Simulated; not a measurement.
# Simulated STM of Al(221), part 3 of 4

Aim: Tersoff-Hamann images and vacuum spectra of Al(221).

Plane-wave DFT, PBE-D3(BJ), built-in PAW (the session's first sound run).

So far, work function, upper face (eV): step 2 (relaxing the slab) 4.01.

### 3. Band densities for the images (continued)

Level of this step: plane-wave DFT, PBE-D3(BJ), built-in PAW; Tersoff-Hamann images.

Band density in the cb plane at fractional x = 0.000, with atoms of Al within 0.2 Å of it.

Ten steps, logarithmic in the rise over the least value, from '0' (0.000 Å⁻³) to '9' (0.052 Å⁻³), each cell a mean:
```
23456788888888888878888888889987543110000000
23567777777788888888888898668987542110000000
34567887777778889988898888667987542100000000
34678887777888889987788888888986532100000000
34678888788888889986678888999876532100000000
24567888889988888986689888888875432110000000
23466777889867888888899888887765543210000000
12455667788766898888888888887776654321000000
12334556788877899888888888888887765432100000
01223456789988999988777888888899886542100000
01123456788988888998877888889999997643100000
00122456789988788898888888899878998653210000
00123456889987778888898889998767998753210000
00123457888888788888898789999777998653210000
00123457788888888888886678999989997643100000
01124567788888998888886678999999886532100000
01234678888888877788888888888888775432100000
01245789998899866788889888888888765321000000
12346899889999876799888888778888754321000000
12356898768999988899888877788887654311000000
12357898667999998888888777888887654210000000
12456899778999888888888888889887653210000000
12456789988888888778888888899987643210000000
```
Columns run along c (16.0 Å, from fractional 0.23 to 0.85 of the cell), rows up along b (8.6 Å). Atoms in or near the plane, at fractional coordinates: Al at (0.36, 0.11), Al at (0.41, 0.67), Al at (0.46, 0.22), Al at (0.51, 0.78), Al at (0.56, 0.34), Al at (0.61, 0.89), Al at (0.66, 0.44).

By hand: a state at energy E under a flat barrier decays with κ = 0.512 √(barrier in eV) Å⁻¹. For the window at +0.05 V the mean barrier is 4.00 − (+0.03) = 3.98 eV, so κ = 1.02 Å⁻¹ for states at the zone centre; the fit gives 1.06 Å⁻¹. It is larger, as for states with momentum along the surface, which decay faster.

Over the biases and setpoints the corrugation runs from 0.55 to 1.3 Å.

### 4. Another functional: hamiltonian.xc = "lda"

This step: plane-wave DFT, LDA, built-in PAW; Tersoff-Hamann images, but for the change named below.

The geometry is kept and the functional is LDA; other changes against the main runs: but for the change named below files and no dispersion term, which doesn't act on the electrons.

Contents of input.yaml:

```yaml
crystal:
  lattice:
    - [2.86378246, 0.0, 0.0]
    - [0.0, 8.59134739, 0.0]
    - [0.0, 0.0, 25.775]
  atoms:
    - { symbol: Al, position: [0.5, 0.83333333, 0.3297769156] }
    - { symbol: Al, position: [0.0, 0.11111111, 0.3559650824] }
    - { symbol: Al, position: [0.5, 0.38888889, 0.3821532493] }
    - { symbol: Al, position: [0.0, 0.66666667, 0.4083414161] }
    - { symbol: Al, position: [0.5, 0.942696585, 0.4333992307] }
    - { symbol: Al, position: [0.0, 0.2216555073, 0.4586789427] }
    - { symbol: Al, position: [0.5, 0.5033144284, 0.4854286636] }
    - { symbol: Al, position: [0.0, 0.7810886356, 0.5101071834] }
    - { symbol: Al, position: [0.5, 0.0602715034, 0.5342656741] }
    - { symbol: Al, position: [0.0, 0.3402031748, 0.5593890112] }
    - { symbol: Al, position: [0.5, 0.6222362938, 0.5895506665] }
    - { symbol: Al, position: [0.0, 0.8948556999, 0.6126017023] }
    - { symbol: Al, position: [0.5, 0.1657686462, 0.6361754396] }
    - { symbol: Al, position: [0.0, 0.4381197263, 0.6609807699] }
kpoints:
  mp_grid: { grid: [20, 8, 1] }
hamiltonian:
  xc: lda
scf:
  occupations: { method: fermi_dirac, width: 0.05 }
  convergence: { dr2_threshold: 1.0e-09 }
  n_extra_bands: 28
efield:
  axis: 3
  dipole_correction: true
  ramp_position: 0.97
  ramp_width: 0.06
output:
  band_densities: [{ e_range: [-0.4, 0] }, { e_range: [0, 0.4] }]
  write_potential: true
  write_density: true
  volumetric_format: npy
```

On the command line:

```console
dft run input.yaml --threads 2 --pin off --max-ram 3072MiB --backend cpu --events-out ev --progress --plain --runs-dir out
```

Numbers of over 12 decimals in the logs are rounded to 6 here.

The log of the run:

```text
[...]
Crystal: 14 atoms, lattice volume = 634.162 Å³
Basis set: ecut = 420 eV, 12435 PW (Γ)
Bands: 49, of which v1, the nominal top of the filled ones, is band 21 counted from 1 (20 counted from 0)
Symmetry: 2 space group operations
[...]
k-points: 55 of 160 (time reversal used)
[...]
SCF iter   1: F=—  HF=-7176.809720 eV  |F-HF|=—  |Δ(HF+E_count)|=         —  Δρ=2.43e-3  dr2=1.48e-1  ethr=1.77e-3  p=-0.004 e·Å  D=-1.05e-3 V/Å  ΔV_dip=0.03 eV  dr2_dipole=3.68e-3  V_vac-E_F(+/−)=4.20/4.18 eV  ⟨swp⟩=8.2  Hψ=15024  notcnv=0  defer=679
[...]
SCF iter   8: F=-7176.790017 eV  HF=-7176.790017 eV  |F-HF|=1.18e-10  |Δ(HF+E_count)|=  6.91e-10  Δρ=1.15e-7  dr2=3.08e-10  ethr=2.38e-12  p=0.002 e·Å  D=5.99e-4 V/Å  ΔV_dip=-0.02 eV  dr2_dipole=2.20e-12  V_vac-E_F(+/−)=4.17/4.18 eV  ⟨swp⟩=26.1  Hψ=20175  notcnv=0
SCF 1 converged in 8 iterations: F = -7176.790017 eV  dr2 = 3.08e-10
[...]
SCF converged after 8 iterations
Free energy (F): -7176.790017 eV
[...]
Internal energy: -7176.739930 eV  (E = F + TS)
E sigma→0 (E₀):  -7176.764974 eV
Entropy (-TS):   -0.050087 eV (-3.578 meV/atom)
Fermi energy:    0.222639 eV
Dipole field:    D = 0.000600 V/Å  (p = 0.002102 e·Å, saw-weighted, corrected)
Work function:   Φ+ = 4.1669 eV   Φ− = 4.1824 eV
[...]
--- Band table (eV; the first three rows and the last of 55) ---
  k-point 0: bands = [... 17 lower, -1.3066, -1.0276, -0.1536, 0.2160, 0.3262, 0.4057, 1.0856, 2.0845, ... 24 higher]
  k-point 1: bands = [... 17 lower, -1.1886, -0.9181, -0.3322, 0.1272, 0.4196, 0.8983, 1.0815, 1.7337, ... 24 higher]
  k-point 2: bands = [... 17 lower, -1.0043, -0.7554, -0.0737, 0.2563, 0.5872, 0.8815, 1.2841, 2.1258, ... 24 higher]
  k-point 54: bands = [... 17 lower, -1.2832, -1.0513, -1.0369, -0.8077, -0.7724, -0.2263, -0.1749, 0.7968, ... 24 higher]
--- Band densities, each state counted as filled ---
  window                                       electrons  max residual (eV)  cut levels
  e_range: [-0.4, 0]                            2.550000             6.1e-6           0
  e_range: [0, 0.4]                             2.575000             7.7e-5           0
```

Run time: 2.2 min. Hardware: 2 threads of Arm Neoverse V2, shared host; peak memory 2 GiB; 4.1 min of CPU time.

Numbers from this step:

```yaml
energy_at_zero_smearing: -7176.7650 eV
work_function_upper_face: 4.167 eV
dipole_along_the_normal: 0.002102 e·Å
decay_constant_at_minus_0p4_v: 1.153 Å⁻¹
decay_constant_at_plus_0p4_v: 1.057 Å⁻¹
```

Tip height over the top atom over a1 and a2. Constant current at the density 9.045e-05 e/Å^3, sample bias -0.4 V.

Ten even steps from '0' (2.19 Å) to '9' (3.41 Å), each cell a mean:
```
33333333333333333333
22222222222222222222
11111111111111111111
11111000000000001111
00000000000000000000
11110000000000000111
22222211111111122222
44444333322233334444
66666555555555556666
88777777666667777778
99888888877788888889
99999999888889999999
99999999999999999999
99999999999999999999
99999998888888999999
88888888888888888888
77777777777777777777
66666666666666666666
55555556666666555555
55555555555555555555
44444444444444444444
33333333333333333333
```
Columns: a1 from 0 to 0.95; rows upwards: a2 from 0 to 0.967.

Tip height over the top atom over a1 and a2. Constant current at the density 1.325e-04 e/Å^3, sample bias +0.4 V.

Values in Å, 12 rows by 16 columns, each cell a mean:
```
2.51 2.51 2.51 2.51 2.51 2.51 2.51 2.51 2.51 2.51 2.51 2.51 2.51 2.51 2.51 2.51
2.42 2.42 2.42 2.42 2.41 2.41 2.40 2.40 2.40 2.40 2.40 2.41 2.41 2.42 2.42 2.42
2.37 2.36 2.36 2.35 2.34 2.33 2.32 2.31 2.31 2.31 2.32 2.33 2.34 2.35 2.36 2.37
2.51 2.51 2.49 2.48 2.45 2.43 2.41 2.39 2.39 2.40 2.41 2.43 2.46 2.48 2.50 2.51
2.91 2.91 2.90 2.88 2.85 2.83 2.80 2.79 2.78 2.79 2.81 2.83 2.86 2.88 2.90 2.91
3.22 3.22 3.21 3.19 3.17 3.16 3.14 3.13 3.12 3.13 3.14 3.16 3.18 3.20 3.21 3.22
3.38 3.38 3.37 3.36 3.35 3.33 3.32 3.31 3.31 3.31 3.32 3.34 3.35 3.37 3.38 3.38
3.39 3.39 3.38 3.37 3.36 3.35 3.34 3.33 3.33 3.34 3.34 3.35 3.36 3.37 3.38 3.39
3.27 3.27 3.26 3.26 3.25 3.24 3.23 3.23 3.23 3.23 3.24 3.24 3.25 3.26 3.26 3.27
3.07 3.07 3.07 3.07 3.07 3.06 3.06 3.06 3.06 3.06 3.06 3.06 3.07 3.07 3.07 3.07
2.83 2.83 2.83 2.84 2.84 2.84 2.85 2.85 2.85 2.85 2.85 2.84 2.84 2.84 2.83 2.83
2.64 2.64 2.64 2.65 2.65 2.66 2.66 2.66 2.66 2.66 2.66 2.66 2.65 2.65 2.64 2.64
```
Columns: a1 from 0 to 0.95; rows upwards: a2 from 0 to 0.967.

The work function comes to 4.17 eV, +0.16 eV from the first level.

### 5. Another functional: hamiltonian.xc = "rpbe"

This step: plane-wave DFT, RPBE, built-in PAW; Tersoff-Hamann images, but for the change named below.

The geometry is kept and the functional is RPBE; other changes against the main runs: but for the change named below files and no dispersion term, which doesn't act on the electrons.

Edit input.yaml of step 4 so:

```diff
@@ -23,3 +23,3 @@
 hamiltonian:
-  xc: lda
+  xc: rpbe
 scf:
```

The log of the run:

```text
[...]
Crystal: 14 atoms, lattice volume = 634.162 Å³
Basis set: ecut = 420 eV, 12435 PW (Γ)
Bands: 49, of which v1, the nominal top of the filled ones, is band 21 counted from 1 (20 counted from 0)
Symmetry: 2 space group operations
[...]
k-points: 55 of 160 (time reversal used)
[...]
SCF iter   1: F=—  HF=-7563.509437 eV  |F-HF|=—  |Δ(HF+E_count)|=         —  Δρ=1.63e-3  dr2=6.75e-2  ethr=1.77e-3  p=-0.004 e·Å  D=-1.05e-3 V/Å  ΔV_dip=0.03 eV  dr2_dipole=4.21e-3  V_vac-E_F(+/−)=3.89/3.86 eV  ⟨swp⟩=8.2  Hψ=15033  notcnv=0  defer=677
[...]
SCF iter   8: F=-7563.500830 eV  HF=-7563.500830 eV  |F-HF|=3.59e-10  |Δ(HF+E_count)|=   5.56e-9  Δρ=1.73e-7  dr2=3.71e-10  ethr=2.38e-12  p=0.003 e·Å  D=7.68e-4 V/Å  ΔV_dip=-0.02 eV  dr2_dipole=5.00e-12  V_vac-E_F(+/−)=3.93/3.95 eV  ⟨swp⟩=25.1  Hψ=21963  notcnv=0
the search or the solves at the SCF's close seem to have found levels that the self-consistency loop had missed (the run counts 1). By its estimate they hold under 1e-12 electrons; where the run keeps them, the occupations were computed again with them
SCF 1 converged in 8 iterations: F = -7563.500830 eV  dr2 = 3.71e-10
[...]
SCF converged after 8 iterations
Free energy (F): -7563.500830 eV
[...]
Internal energy: -7563.450878 eV  (E = F + TS)
E sigma→0 (E₀):  -7563.475854 eV
Entropy (-TS):   -0.049952 eV (-3.568 meV/atom)
Fermi energy:    0.483105 eV
Dipole field:    D = 0.000769 V/Å  (p = 0.002696 e·Å, saw-weighted, corrected)
Work function:   Φ+ = 3.9292 eV   Φ− = 3.9490 eV
[...]
--- Band table (eV; the first three rows and the last of 55) ---
  k-point 0: bands = [... 17 lower, -1.0370, -0.7569, 0.1244, 0.4901, 0.5978, 0.6637, 1.3266, 2.3207, ... 24 higher]
  k-point 1: bands = [... 17 lower, -0.9217, -0.6451, -0.0665, 0.3901, 0.6905, 1.1666, 1.3283, 1.9998, ... 24 higher]
  k-point 2: bands = [... 17 lower, -0.7614, -0.4784, 0.1697, 0.5138, 0.8570, 1.1548, 1.5507, 2.4027, ... 24 higher]
  k-point 54: bands = [... 17 lower, -1.0593, -0.7953, -0.7739, -0.5543, -0.5159, 0.0932, 0.1453, 1.0588, ... 24 higher]
--- Band densities, each state counted as filled ---
  window                                       electrons  max residual (eV)  cut levels
  e_range: [-0.4, 0]                            2.525000             6.1e-6           0
  e_range: [0, 0.4]                             2.562500             3.0e-5           0
```

It took 3.1 min on 2 threads; peak memory 2 GiB.

This step gave:

```
energy at zero smearing   : -7563.4759 eV
work function, upper face : 3.929 eV
dipole along the normal   : 0.002696 e·Å
decay constant at -0.4 V  : 1.111 Å⁻¹
decay constant at +0.4 V  : 1.008 Å⁻¹
```

Tip height over the top atom over a1 and a2. Constant current at the density 9.401e-05 e/Å^3, sample bias -0.4 V.

Ten even steps from '0' (2.12 Å) to '9' (3.43 Å), each cell a mean:
```
33333333333333333333
22222222222222222222
22222211111111122222
11111111100011111111
00000000000000000000
11110000000000000111
22222211111111122222
44444433322233344444
66666655555555566666
88877777666667777788
99988888877788888899
99999999888889999999
99999999999999999999
99999999999999999999
99999998888888999999
88888888888888888888
88777777777777777778
77766666666666666677
66666666666666666666
55555555555555555555
44444444444444444444
33344444444444444433
```
Columns: a1 from 0 to 0.95; rows upwards: a2 from 0 to 0.967.

Tip height over the top atom over a1 and a2. Constant current at the density 1.411e-04 e/Å^3, sample bias +0.4 V.

Values in Å, 12 rows by 16 columns, each cell a mean:
```
2.51 2.51 2.51 2.51 2.51 2.51 2.51 2.51 2.51 2.51 2.51 2.51 2.51 2.51 2.51 2.51
2.41 2.40 2.40 2.40 2.39 2.39 2.38 2.38 2.38 2.38 2.38 2.39 2.39 2.40 2.40 2.41
2.32 2.32 2.31 2.30 2.29 2.28 2.27 2.26 2.26 2.26 2.27 2.28 2.29 2.31 2.31 2.32
2.47 2.46 2.45 2.43 2.40 2.38 2.35 2.33 2.33 2.34 2.35 2.38 2.41 2.43 2.45 2.47
2.91 2.90 2.89 2.87 2.84 2.81 2.79 2.77 2.76 2.77 2.79 2.82 2.85 2.87 2.89 2.90
3.23 3.23 3.22 3.20 3.18 3.16 3.15 3.13 3.13 3.13 3.15 3.17 3.19 3.21 3.22 3.23
3.40 3.40 3.39 3.38 3.36 3.35 3.34 3.33 3.33 3.33 3.34 3.35 3.37 3.38 3.39 3.40
3.41 3.41 3.40 3.39 3.38 3.37 3.36 3.35 3.35 3.35 3.36 3.37 3.38 3.39 3.40 3.41
3.28 3.28 3.28 3.27 3.26 3.25 3.25 3.24 3.24 3.25 3.25 3.26 3.26 3.27 3.28 3.28
3.08 3.08 3.08 3.08 3.08 3.07 3.07 3.07 3.07 3.07 3.07 3.07 3.08 3.08 3.08 3.08
2.84 2.84 2.84 2.84 2.85 2.85 2.86 2.86 2.86 2.86 2.86 2.85 2.85 2.84 2.84 2.84
2.64 2.65 2.65 2.65 2.66 2.67 2.67 2.67 2.67 2.67 2.67 2.67 2.66 2.65 2.65 2.65
```
Columns: a1 from 0 to 0.95; rows upwards: a2 from 0 to 0.967.

The work function comes to 3.93 eV, -0.07 eV from the first level.

### 6. The same run with other settings

This step: plane-wave DFT, PBE-D3(BJ), built-in PAW; Tersoff-Hamann images.

A run with a changed input: it repeats the earlier run that gave the images with kpoints.mp_grid.grid from [20, 8, 1] to [5, 2, 1]; its output block differs too.

Edit input.yaml of step 5 so:

```diff
@@ -21,5 +21,6 @@
 kpoints:
-  mp_grid: { grid: [20, 8, 1] }
+  mp_grid: { grid: [5, 2, 1] }
 hamiltonian:
-  xc: rpbe
+  xc: pbe
+  dispersion: d3bj
 scf:
```

The log of the run:

```text
[...]
Crystal: 14 atoms, lattice volume = 634.162 Å³
Basis set: ecut = 420 eV, 12435 PW (Γ)
Bands: 49, of which v1, the nominal top of the filled ones, is band 21 counted from 1 (20 counted from 0)
Symmetry: 2 space group operations
[...]
k-points: 6 of 10
[...]
SCF iter   1: F=—  HF=-7525.694689 eV  |F-HF|=—  |Δ(HF+E_count)|=         —  Δρ=1.74e-3  dr2=1.00e-1  ethr=1.77e-3  p=-0.004 e·Å  D=-1.05e-3 V/Å  ΔV_dip=0.03 eV  dr2_dipole=5.77e-3  V_vac-E_F(+/−)=4.10/4.08 eV  ⟨swp⟩=8.2  Hψ=1650  notcnv=0  defer=71
[...]
SCF iter   9: F=-7525.683753 eV  HF=-7525.683753 eV  |F-HF|=0.00e0  |Δ(HF+E_count)|=   1.00e-9  Δρ=9.70e-8  dr2=1.60e-10  ethr=2.38e-12  p=0.002 e·Å  D=6.68e-4 V/Å  ΔV_dip=-0.02 eV  dr2_dipole=5.88e-13  V_vac-E_F(+/−)=4.13/4.15 eV  ⟨swp⟩=42.5  Hψ=2500  notcnv=0
SCF 1 converged in 9 iterations: F = -7525.683753 eV  dr2 = 1.60e-10
[...]
SCF converged after 9 iterations
Free energy (F): -7525.683753 eV
[...]
Internal energy: -7525.633041 eV  (E = F + TS)
E sigma→0 (E₀):  -7525.658397 eV
Entropy (-TS):   -0.050712 eV (-3.622 meV/atom)
Fermi energy:    0.283967 eV
Dipole field:    D = 0.000667 V/Å  (p = 0.002338 e·Å, saw-weighted, corrected)
Work function:   Φ+ = 4.1281 eV   Φ− = 4.1453 eV
[...]
--- Band table (eV; the first three rows and the last of 6) ---
  k-point 0: bands = [... 17 lower, -1.1600, -0.8603, 0.0193, 0.3766, 0.4946, 0.5691, 1.2416, 2.2386, ... 24 higher]
  k-point 1: bands = [... 17 lower, -0.8944, -0.6408, 0.1192, 1.2743, 1.3425, 1.4544, 2.1010, 2.2176, ... 24 higher]
  k-point 2: bands = [... 17 lower, -0.4944, -0.2596, 0.2764, 0.9612, 0.9784, 1.1388, 1.1750, 1.8522, ... 24 higher]
  k-point 5: bands = [... 17 lower, -0.8745, -0.4754, -0.3220, -0.1602, 0.0280, 0.2286, 0.2321, 0.9685, ... 24 higher]
--- Band densities, each state counted as filled ---
  window                                       electrons  max residual (eV)  cut levels
  e_range: [-0.4, 0]                            3.600000             1.1e-5           0
  e_range: [0, 0.4]                             1.400000             5.5e-5           0
```

Run time: 29 s. Hardware: 2 threads; peak memory 0.72 GiB.

| quantity | this run | earlier run | difference |
| --- | --- | --- | --- |
| work function, upper face (eV) | 4.128 | 4.002 | 0.13 |
| dipole along the normal (e·Å) | 0.002338 | 0.002459 | -1.2e-4 |
| decay constant at -0.4 V (Å⁻¹) | 1.166 | 1.127 | 0.039 |
| corrugation at -0.4 V, setpoint from 3 Å (Å) | 1.113 | 1.292 | -0.18 |
| decay constant at +0.4 V (Å⁻¹) | 1.009 | 1.026 | -0.017 |
| corrugation at +0.4 V, setpoint from 3 Å (Å) | 1.652 | 1.161 | 0.49 |

What moves beyond 0.01 in its unit (for the dipole 0.5 % and 5e-5 e·Å, for corrugations under 0.1 Å a tenth of their size): corrugation at +0.4 V, setpoint from 3 Å (+0.491 Å), corrugation at -0.4 V, setpoint from 3 Å (-0.179 Å), work function, upper face (+0.126 eV), decay constant at -0.4 V (+0.0389 Å⁻¹) and dipole along the normal (-0.000121 e·Å), among others.

The change shows in the results, which are not taken further.

(Part 3 of 4 ends here.)

[Logs are printed without paths, hosts, clocks, repeated set-up lines and the standing remarks that a program may print on its own settings, such as how far it seeks lower states.]

[Hosts, paths, dates, database ids (printed as entryN), source tags and the programs' standing remarks are cut or masked in the printed files.]
